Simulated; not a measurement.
**Stack of 1T-CdCl2 under 1T-SnSe2, upper layer turned by 180° in a perpendicular field**

Aim: how the stack of 1T-CdCl2 under 1T-SnSe2, upper layer turned by 180° screens a field along its normal, and what the field does to its bands. A positive field points along +c.

Calculated with an electronic-structure code; plane-wave DFT, PBE-D3(BJ), built-in PAW.

## (1) Starting point

The cell holds 6 atoms: 2 Cl, 1 Cd, 2 Se and 1 Sn. Its edges and angles: a = 3.890 Å, b = 3.890 Å, c = 44.999 Å, α = 90.0°, β = 90.0°, γ = 120.0°. Regions: layer 1: 1T-CdCl2, 3 atoms (2 Cl and 1 Cd); layer 2: 1T-SnSe2, 3 atoms (2 Se and 1 Sn). Vacuum lies along c.

## (2) Relaxation

The starting cell is a guess, so the in-plane lattice and the atoms are relaxed first, with the slab cut off from its images along the normal.

input.yaml reads:

```yaml
crystal:
  lattice:
    - [3.89, 0.0, 0.0]
    - [-1.945, 3.3688388207, 0.0]
    - [0.0, 0.0, 44.9993434264]
  atoms:
    - { symbol: Cl, position: [0.6666666667, 0.3333333333, 0.4222283828] }
    - { symbol: Cd, position: [0.0, 0.0, 0.4421048326] }
    - { symbol: Cl, position: [0.3333333333, 0.6666666667, 0.4619812824] }
    - { symbol: Se, position: [0.6666666667, 0.3333333333, 0.5308711764] }
    - { symbol: Sn, position: [0.3333333333, 0.6666666667, 0.5543213968] }
    - { symbol: Se, position: [0.0, 0.0, 0.5777716172] }
  periodic: [true, true, false]
kpoints:
  mp_grid: { grid: [12, 12, 1] }
hamiltonian:
  xc: pbe
  dispersion: d3bj
scf:
  occupations: { method: fermi_dirac, width: 0.05 }
  convergence: { dr2_threshold: 1.0e-09 }
relax:
  f_tol: 0.004
  max_steps: 90
  cell: {}
output:
  write_potential: true
  write_density: true
  volumetric_format: npy
```

Command:

```sh
$ dft run input.yaml --threads 2 --pin off --max-ram 3072MiB --backend cpu --events-out ev --progress --plain --runs-dir out
```

Numbers of over 12 decimals in the logs are rounded to 6 here.

Log:

```text
Warning: relax.cell: scf.convergence.dr2_threshold = 1e-9 eV is looser than the 2.07628494582e-10 eV advised for a relaxation that steers and ends on the stress (1e-10 eV for each atom of the cell: 6, times the square of relax.cell.stress_2d_tol = 0.05 N/m over 17.0 Å (the atoms' height at the walk's start and 5 Å past either face), 2.941e-2 GPa, over a crystal's default 0.05). What an SCF threshold leaves in a stress goes as its square root, and in the free energy as the threshold itself, and one threshold admits the most on a small cell: [figures from the program's tests cut] Set scf.convergence.dr2_threshold to 2.07628494582e-10 eV or tighter. [rest of the remark cut]
Engine: dft, x86_64-unknown-linux-gnu
Pseudopotentials: kind: paw
Pseudopotential: Cl, paw, valence charge 7, recommended cutoff 420 eV (normal), Cl.paw
Pseudopotential: Cd, paw, valence charge 20, recommended cutoff 420 eV (normal), Cd.paw
Pseudopotential: Se, paw, valence charge 16, recommended cutoff 420 eV (normal), Se.paw
Pseudopotential: Sn, paw, valence charge 14, recommended cutoff 420 eV (normal), Sn.paw
Functional definition: PBE
  parameter kappa = 0.804
  parameter beta = 0.066725
  exchange = pbe_x(kappa = kappa, mu = beta*pi^2/3)
  correlation = pbe_c(beta = beta)
Crystal: 6 atoms, lattice volume = 589.707 Å³
Basis set: ecut = 420 eV, 11647 PW (Γ), exchange–correlation on 54×54×640 points (8 copies of the dense FFT grid, shifted against one another)
Bands: 48, of which v1, the nominal top of the filled ones, is band 40 counted from 1 (39 counted from 0)
Symmetry: 6 space group operations
Space group: P3m1 (ITA 156), of the structure as read, at distance tolerance 8.4e-5 Å
k-points: 19 of 144 (time reversal used)
Non-local potential: Cl, projectors of the file, l = 0: 2, l = 1: 2, l = 2: 2
Non-local potential: Cd, projectors of the file, l = 0: 3, l = 1: 2, l = 2: 2, l = 3: 1
Non-local potential: Se, projectors of the file, l = 0: 2, l = 1: 2, l = 2: 3, l = 3: 1
Non-local potential: Sn, projectors of the file, l = 0: 2, l = 1: 2, l = 2: 2, l = 3: 2
PAW form: soft (Blöchl's): semilocal exchange-correlation on the pseudo side does not see the compensation charge
PAW one-centre angular grid: Cl, 110 points (default); XC on 64 Gauss nodes
PAW one-centre angular grid: Cd, 590 points (default); XC on 64 Gauss nodes
PAW one-centre angular grid: Se, 590 points (default); XC on 64 Gauss nodes
PAW one-centre angular grid: Sn, 590 points (default); XC on 64 Gauss nodes
Initial density: superposition of atomic densities (neutral atoms: chi_scale 0, normalization atom), corrected by the library's trained network
Initial wavefunctions: pseudopotential atomic-orbital guess
Functional: x = pbe(κ = 0.804, μ = 0.219515), c = pbe(β = 0.066725)
SCF iter   1: F=—  HF=-27376.976802 eV  |F-HF|=—  |Δ(HF+E_count)|=         —  Δρ=1.45e-3  dr2=2.64e-2  ethr=1.77e-3  ⟨swp⟩=16.0  Hψ=6100  notcnv=0  defer=23
preconditioner: auto → Resta (q_TF=auto, 1.956 Å⁻¹)  ε∞=1.6  [insulator: Δε(μ)=0.637 eV  Ē_g=14.762 eV  σ=0.050 eV  W_gap=0.99  n_scr=82 (ndim 8)  ℏωp=11.0 eV  f_vac=0.768  D(μ)=0.00/eV (n_scr^D=0)  ε∞_Penn≈1.6  vacuum switching on, ρ_ref=1.6e-2 e/Å³]
SCF iter   2: F=—  HF=-27376.974871 eV  |F-HF|=—  |Δ(HF+E_count)|=   1.93e-3  Δρ=5.86e-4  dr2=8.27e-3  ethr=3.30e-5  ⟨swp⟩=3.8  Hψ=2386  notcnv=0  defer=52
SCF iter   3: F=—  HF=-27376.974606 eV  |F-HF|=—  |Δ(HF+E_count)|=   2.65e-4  Δρ=3.76e-4  dr2=5.15e-3  ethr=1.03e-5  ⟨swp⟩=2.9  Hψ=1653  notcnv=0  defer=52
SCF iter   4: F=—  HF=-27376.974071 eV  |F-HF|=—  |Δ(HF+E_count)|=   5.35e-4  Δρ=1.80e-4  dr2=3.16e-4  ethr=6.44e-6  ⟨swp⟩=2.5  Hψ=1126  notcnv=0  defer=52
SCF iter   5: F=—  HF=-27376.974202 eV  |F-HF|=—  |Δ(HF+E_count)|=   1.31e-4  Δρ=6.84e-5  dr2=2.65e-5  ethr=3.95e-7  ⟨swp⟩=3.1  Hψ=1688  notcnv=0  defer=52
SCF iter   6: F=—  HF=-27376.974188 eV  |F-HF|=—  |Δ(HF+E_count)|=   1.43e-5  Δρ=2.11e-5  dr2=2.94e-6  ethr=3.32e-8  ⟨swp⟩=2.9  Hψ=1752  notcnv=0  defer=52
SCF iter   7: F=—  HF=-27376.974277 eV  |F-HF|=—  |Δ(HF+E_count)|=   8.86e-5  Δρ=6.99e-6  dr2=7.37e-7  ethr=3.67e-9  ⟨swp⟩=3.2  Hψ=1856  notcnv=0  defer=52
SCF iter   8: F=—  HF=-27376.974277 eV  |F-HF|=—  |Δ(HF+E_count)|=   1.26e-7  Δρ=2.70e-6  dr2=2.94e-8  ethr=9.22e-10  ⟨swp⟩=3.1  Hψ=1824  notcnv=0  defer=52
SCF iter   9: F=—  HF=-27376.974277 eV  |F-HF|=—  |Δ(HF+E_count)|=   9.87e-8  Δρ=6.94e-7  dr2=2.84e-9  ethr=3.68e-11  ⟨swp⟩=3.0  Hψ=1853  notcnv=0  defer=52
SCF iter  10: F=-27376.974277 eV  HF=-27376.974277 eV  |F-HF|=5.40e-9  |Δ(HF+E_count)|=   3.28e-9  Δρ=3.08e-7  dr2=5.17e-10  ethr=1.25e-12  ⟨swp⟩=12.5  Hψ=7283  notcnv=0
SCF 1 converged in 10 iterations: F = -27376.974277 eV  dr2 = 5.17e-10
  greatest PAW one-centre occupation: 1.000 electrons in one spin orbital (limit 2), on the Cd atom at site 1 (counted from 0), in its partial waves of l = 0
relax step   1: F+E_penalty+E_count = -27376.97427662 eV  Δ(F+E_penalty+E_count) = +0.000e0 eV  max|allowed force component| = 4.940e0 eV/Å  Δτ_max = 0.0000 Å  P = +31.036 N/m  Ω = 589.707 Å³  fix = [c, alpha, beta]  reactions: c +0.000 N/m  (10 SCF iters, accepted)
Crystal: 6 atoms, lattice volume = 604.317 Å³
Basis set: ecut = 420 eV, 11959 PW (Γ), exchange–correlation on 54×54×640 points (8 copies of the dense FFT grid, shifted against one another)
Initial density: handed on by an earlier stage of this run
Initial wavefunctions: those handed on with the density
iter 1 solved again at ethr=1.22e-4 eV; its pass at ethr=3.10e-3 eV (dr2=9.78e-2 eV) is discarded
SCF iter   1: F=—  HF=-27379.833537 eV  |F-HF|=—  |Δ(HF+E_count)|=         —  Δρ=3.96e-3  dr2=9.59e-2  ethr=1.22e-4  ⟨swp⟩=4.6  Hψ=5723  notcnv=0
preconditioner: auto → Resta (q_TF=auto, 1.948 Å⁻¹)  ε∞=1.6  [insulator: Δε(μ)=1.060 eV  Ē_g=14.376 eV  σ=0.050 eV  W_gap=1.00  n_scr=80 (ndim 8)  ℏωp=10.9 eV  f_vac=0.762  D(μ)=0.00/eV (n_scr^D=0)  ε∞_Penn≈1.6  vacuum switching on, ρ_ref=1.5e-2 e/Å³]
SCF iter   2: F=—  HF=-27379.809367 eV  |F-HF|=—  |Δ(HF+E_count)|=   2.42e-2  Δρ=1.87e-3  dr2=1.29e-2  ethr=1.20e-4  ⟨swp⟩=3.9  Hψ=1610  notcnv=0
SCF iter   3: F=—  HF=-27379.810714 eV  |F-HF|=—  |Δ(HF+E_count)|=   1.35e-3  Δρ=8.32e-4  dr2=1.83e-2  ethr=1.61e-5  ⟨swp⟩=3.2  Hψ=1826  notcnv=0  defer=3
SCF iter   4: F=—  HF=-27379.809017 eV  |F-HF|=—  |Δ(HF+E_count)|=   1.70e-3  Δρ=4.59e-4  dr2=3.78e-3  ethr=1.61e-5  ⟨swp⟩=3.1  Hψ=1429  notcnv=0  defer=15
SCF iter   5: F=—  HF=-27379.808721 eV  |F-HF|=—  |Δ(HF+E_count)|=   2.96e-4  Δρ=1.49e-4  dr2=1.52e-4  ethr=4.73e-6  ⟨swp⟩=2.7  Hψ=1360  notcnv=0  defer=15
[...]
[... from here on, the SCF cycles and remarks between the steps are left out ...]
relax step   4: F+E_penalty+E_count = -27381.36697300 eV  Δ(F+E_penalty+E_count) = -3.381e-1 eV  max|allowed force component| = 5.479e-1 eV/Å  Δτ_max = 0.1946 Å  P = +0.165 N/m  Ω = 602.046 Å³  energy of the carried Pulay correction = -9.358e-4 eV  fix = [c, alpha, beta]  reactions: c +0.000 N/m  (11 SCF iters, accepted)
relax step   5: F+E_penalty+E_count = -27381.49980815 eV  Δ(F+E_penalty+E_count) = -1.328e-1 eV  max|allowed force component| = 1.870e-1 eV/Å  Δτ_max = 0.1948 Å  P = -0.922 N/m  Ω = 596.060 Å³  energy of the carried Pulay correction = -4.842e-4 eV  fix = [c, alpha, beta]  reactions: c -0.000 N/m  (12 SCF iters, accepted)
relax step   6: F+E_penalty+E_count = -27381.57422570 eV  Δ(F+E_penalty+E_count) = -7.442e-2 eV  max|allowed force component| = 1.215e-1 eV/Å  Δτ_max = 0.1939 Å  P = -0.759 N/m  Ω = 583.374 Å³  energy of the carried Pulay correction = +4.879e-4 eV  fix = [c, alpha, beta]  reactions: c -0.000 N/m  (11 SCF iters, accepted)
relax step   7: F+E_penalty+E_count = -27381.59775587 eV  Δ(F+E_penalty+E_count) = -2.353e-2 eV  max|allowed force component| = 5.044e-2 eV/Å  Δτ_max = 0.1423 Å  P = -0.104 N/m  Ω = 576.185 Å³  energy of the carried Pulay correction = +1.048e-3 eV  fix = [c, alpha, beta]  reactions: c -0.000 N/m  (11 SCF iters, accepted)
relax step   8: F+E_penalty+E_count = -27381.59881755 eV  Δ(F+E_penalty+E_count) = -1.062e-3 eV  max|allowed force component| = 5.982e-2 eV/Å  Δτ_max = 0.0562 Å  P = +0.074 N/m  Ω = 570.709 Å³  energy of the carried Pulay correction = +1.480e-3 eV  fix = [c, alpha, beta]  reactions: c +0.000 N/m  (9 SCF iters, accepted)
relax step   9: F+E_penalty+E_count = -27381.59959345 eV  Δ(F+E_penalty+E_count) = -7.759e-4 eV  max|allowed force component| = 7.551e-3 eV/Å  Δτ_max = 0.0154 Å  P = +0.007 N/m  Ω = 572.910 Å³  energy of the carried Pulay correction = +1.306e-3 eV  fix = [c, alpha, beta]  reactions: c +0.000 N/m  (8 SCF iters, accepted)
relax step  10: F+E_penalty+E_count = -27381.59959272 eV  Δ(F+E_penalty+E_count) = +7.211e-7 eV  max|allowed force component| = 1.582e-3 eV/Å  Δτ_max = 0.0016 Å  P = +0.000 N/m  Ω = 572.977 Å³  energy of the carried Pulay correction = +1.300e-3 eV  fix = [c, alpha, beta]  reactions: c +0.000 N/m  (6 SCF iters, accepted)
Initial wavefunctions: pseudopotential atomic-orbital guess (no wavefunctions were taken with the density)
iter 1 solved again at ethr=1.68e-6 eV; its pass at ethr=3.10e-3 eV (dr2=1.35e-3 eV) is discarded
SCF iter   1: F=—  HF=-27381.598709 eV  |F-HF|=—  |Δ(HF+E_count)|=         —  Δρ=2.23e-5  dr2=4.91e-7  ethr=1.68e-6  ⟨swp⟩=4.5  Hψ=8646  notcnv=0
eigensolver tolerance schedule: the retry pair's looser diagonalisation over-reported the residual by 2742.38 of it (diagonalisation noise at an unbounded share of the residual, at the tolerance the schedule requests for it); recorded, not acted on — ethr = c·dr2/N_el stays at c = 1.0e-1
SCF iter   2: F=—  HF=-27381.598768 eV  |F-HF|=—  |Δ(HF+E_count)|=   5.90e-5  Δρ=1.03e-5  dr2=1.48e-7  ethr=6.14e-10  ⟨swp⟩=4.9  Hψ=2992  notcnv=0
SCF iter   3: F=—  HF=-27381.598768 eV  |F-HF|=—  |Δ(HF+E_count)|=   1.47e-7  Δρ=3.60e-6  dr2=8.56e-8  ethr=1.85e-10  ⟨swp⟩=3.1  Hψ=1628  notcnv=0
SCF iter   4: F=—  HF=-27381.598768 eV  |F-HF|=—  |Δ(HF+E_count)|=   2.30e-8  Δρ=1.91e-6  dr2=1.82e-7  ethr=1.07e-10  ⟨swp⟩=2.3  Hψ=1111  notcnv=0
SCF iter   5: F=—  HF=-27381.598768 eV  |F-HF|=—  |Δ(HF+E_count)|=   1.61e-8  Δρ=6.35e-7  dr2=2.27e-9  ethr=1.07e-10  ⟨swp⟩=1.7  Hψ=950  notcnv=0
SCF iter   6: F=-27381.598768 eV  HF=-27381.598768 eV  |F-HF|=4.07e-10  |Δ(HF+E_count)|=  9.71e-10  Δρ=2.69e-7  dr2=1.85e-10  ethr=1.25e-12  ⟨swp⟩=17.0  Hψ=6641  notcnv=0
SCF 11 converged in 6 iterations: F = -27381.598768 eV  dr2 = 1.85e-10
relax step  11: F+E_penalty+E_count = -27381.59876791 eV  Δ(F+E_penalty+E_count) = +8.248e-4 eV  max|allowed force component| = 1.593e-3 eV/Å  Δτ_max = 0.0000 Å  P = -0.020 N/m  Ω = 572.977 Å³  fix = [c, alpha, beta]  reactions: c -0.000 N/m  stress off target by 2.04e-2 N/m on what of the cell is left free  SCF on the basis re-selected at this cell (its energy is not comparable with the rows above)  (6 SCF iters)
basis re-selected at this cell: Δ(F+E_penalty+E_count) = +8.248e-4 eV, ΔP = -0.021 N/m vs the last step (what re-selecting the basis moved, of the pressure what is left beyond the Pulay correction that the steps carried, after the strain that the cell walked since its last selection, with what the two solves' SCF thresholds leave and, on support functions, any second-order correction that the steps lacked; it is no m [...]
WARN: The output density's exchange-correlation potential varies sharply where the density is thin. Do not read a vacuum level from v_tot or v_xc, or from such a field of the output density. On a cell that repeats whose density bears no net charge and no dipole along the vacuum's axis use v_es (v_loc + v_h of the components); under efield.dipole_correction with no amplitude use v_es + v_field, which holds any externa [...]
SCF converged after 6 iterations
Free energy (F): -27381.598768 eV
Harris-Foulkes:  -27381.598768 eV  (|F-HF|=4.07e-10)
Internal energy: -27381.598737 eV  (E = F + TS)
E sigma→0 (E₀):  -27381.598753 eV
Entropy (-TS):   -0.000031 eV (-0.005 meV/atom)
Fermi energy:    -5.559038 eV
--- Per-component energies (eV) ---
  E_band       = -2467.119846
  E_kinetic    = 1250.420719
  E_local      = -351354.620218  (includes V_loc(G=0)·N_el)
  E_nonlocal   = -1129.914804
  E_hartree    = 174991.834729
  E_xc         = -979.268963
  E_vxc        = -754.901440  (∫ρ·V_xc dr)
  E_paw        = -13367.463206  (= ΣΔE_a)
  E_vpaw       = -461.772601  (= ΣTr[D̂ρ^β])
  E_aug_tail   = -0.001017  (compensation charges beyond the density's cutoff)
  E_ewald      = 163208.919574
  E_disp       = -1.505552  (pairwise vdW)
  E_smearing   = -0.000031  (= −TS)
  E_closure    = 0.000000  (closes the sum)
  Σ components = -27381.598768   (vs F -27381.598768, Δ=0.00e0)
--- Forces (eV/Å), atoms counted from 1 ---
  atom   1  Cl     0.00000000    -0.00000000     0.00010341
  atom   2  Cd     0.00000000     0.00000000    -0.00004414
  atom   3  Cl     0.00000000     0.00000000     0.00033707
  atom   4  Se     0.00000000     0.00000000     0.00049598
  atom   5  Sn     0.00000000    -0.00000000    -0.00159298
  atom   6  Se     0.00000000    -0.00000000     0.00070092
  max |Σ_I F_I| component: 2.57e-7 eV/Å
--- 2D stress c σ (N/m, compression-positive) ---
       -0.020365       0.000000      -0.000000
        0.000000      -0.020365      -0.000000
       -0.000000      -0.000000      -0.000000
  P = ½ c Tr σ = -0.0204 N/m
--- Band table (eV; the first three rows and the last of 19) ---
  k-point 0: bands = [... 36 lower, -6.4442, -6.4442, -6.0575, -6.0575, -4.4749, -3.7638, -2.8490, -1.6988, ... 4 higher]
  k-point 1: bands = [... 36 lower, -6.9664, -6.6759, -6.4117, -5.9926, -4.1015, -3.6074, -2.4170, -1.5470, ... 4 higher]
  k-point 2: bands = [... 36 lower, -7.2037, -7.0987, -6.8165, -5.9923, -3.7483, -3.3811, -2.0475, -1.0565, ... 4 higher]
  k-point 18: bands = [... 36 lower, -8.3452, -8.3406, -6.8351, -6.8192, -4.1421, -2.6786, -0.7894, -0.7692, ... 4 higher]
  the weakly bound empty levels are not read free of the cell's end (no_gap_told)
--- Relaxed structure (10 steps of the walk, 10 accepted, 1 SCFs on fresh bases) ---
  F+E_penalty+E_count = -27381.59876791 eV   max|allowed force component| = 1.593e-3 eV/Å   (the final SCF, on the basis selected at the relaxed cell)
  cell:  # Å, volume = 572.9770 Å³
    - [3.834424, 0, 0]
    - [-1.917212, 3.320709, 0]
    - [0, 0, 44.9993434264]
  atoms:
    - { symbol: Cl, position: [0.666667, 0.333333, 0.397938] }
    - { symbol: Cd, position: [0, 0, 0.430439] }
    - { symbol: Cl, position: [0.333333, 0.666667, 0.462751] }
    - { symbol: Se, position: [0.666667, 0.333333, 0.530607] }
    - { symbol: Sn, position: [0.333333, 0.666667, 0.566035] }
    - { symbol: Se, position: [0, 0, 0.601508] }
```

The job ended after 11 min (2 threads of Intel Xeon at 2.50GHz (Skylake/Cascade Lake), shared host; peak memory 1 GiB; 22 min of CPU time).

Step by step:

```tsv
step	energy less that of the first step (eV)	largest force component (eV/Å)	volume (Å³)
1	0.0000	4.9399	589.71
2	-2.8346	2.7710	604.32
3	-4.0546	1.2686	605.28
4	-4.3927	0.5479	602.05
5	-4.5255	0.1870	596.06
6	-4.5999	0.1215	583.37
7	-4.6235	0.0504	576.18
8	-4.6245	0.0598	570.71
9	-4.6253	0.0076	572.91
10	-4.6253	0.0016	572.98
11*	-4.6245	0.0016	572.98
```

Relaxation steps marked * repeat the geometry before them on a plane-wave basis chosen anew for their cell, so energy and pressure can jump there.

The run keeps the 6 symmetry operations that it works with, so distortions that break them were not tested.

```tsv
cell as run	before	after	change
a (Å)	3.890	3.834	-1.4 %
b (Å)	3.890	3.834	-1.4 %
```

The atoms that moved most (Å, along periodic axes as changes of fractional coordinates times the final cell, across vacuum about the mean position):

```tsv
atom	dx	dy	dz	length
Cl1	0.000	0.000	-1.093	1.093
Se6	0.000	0.000	1.068	1.068
Sn5	0.000	0.000	0.527	0.527
Cd2	0.000	0.000	-0.525	0.525
Cl3	0.000	0.000	0.035	0.035
Se4	0.000	0.000	-0.012	0.012
```

Final coordinates:

```cif
data_structure
_symmetry_space_group_name_H-M 'P 1'
_symmetry_Int_Tables_number 1
_cell_length_a 3.8344
_cell_length_b 3.8344
_cell_length_c 44.9993
_cell_angle_alpha 90.000
_cell_angle_beta 90.000
_cell_angle_gamma 120.000
_cell_volume 572.98
loop_
_atom_site_label
_atom_site_type_symbol
_atom_site_fract_x
_atom_site_fract_y
_atom_site_fract_z
_atom_site_occupancy
Cl1 Cl 0.66667 0.33333 0.39794 1
Cd2 Cd 0.00000 0.00000 0.43044 1
Cl3 Cl 0.33333 0.66667 0.46275 1
Se4 Se 0.66667 0.33333 0.53061 1
Sn5 Sn 0.33333 0.66667 0.56604 1
Se6 Se 0.00000 0.00000 0.60151 1
```

The lattice constant a goes from 3.890 to 3.834 Å.

[end of part 1 of 2]

[Logs are printed without paths, hosts, clocks, repeated set-up lines and the standing remarks that a program may print on its own settings, such as how far it seeks lower states.]

[Hosts, paths, dates, database ids (printed as entryN), source tags and the programs' standing remarks are cut or masked in the printed files.]

[Maps of the electrostatic potential energy from the program leave out the sawtooth potential of an applied field or a dipole correction, so their vacuum need not be flat; planar profiles and work functions include it.]
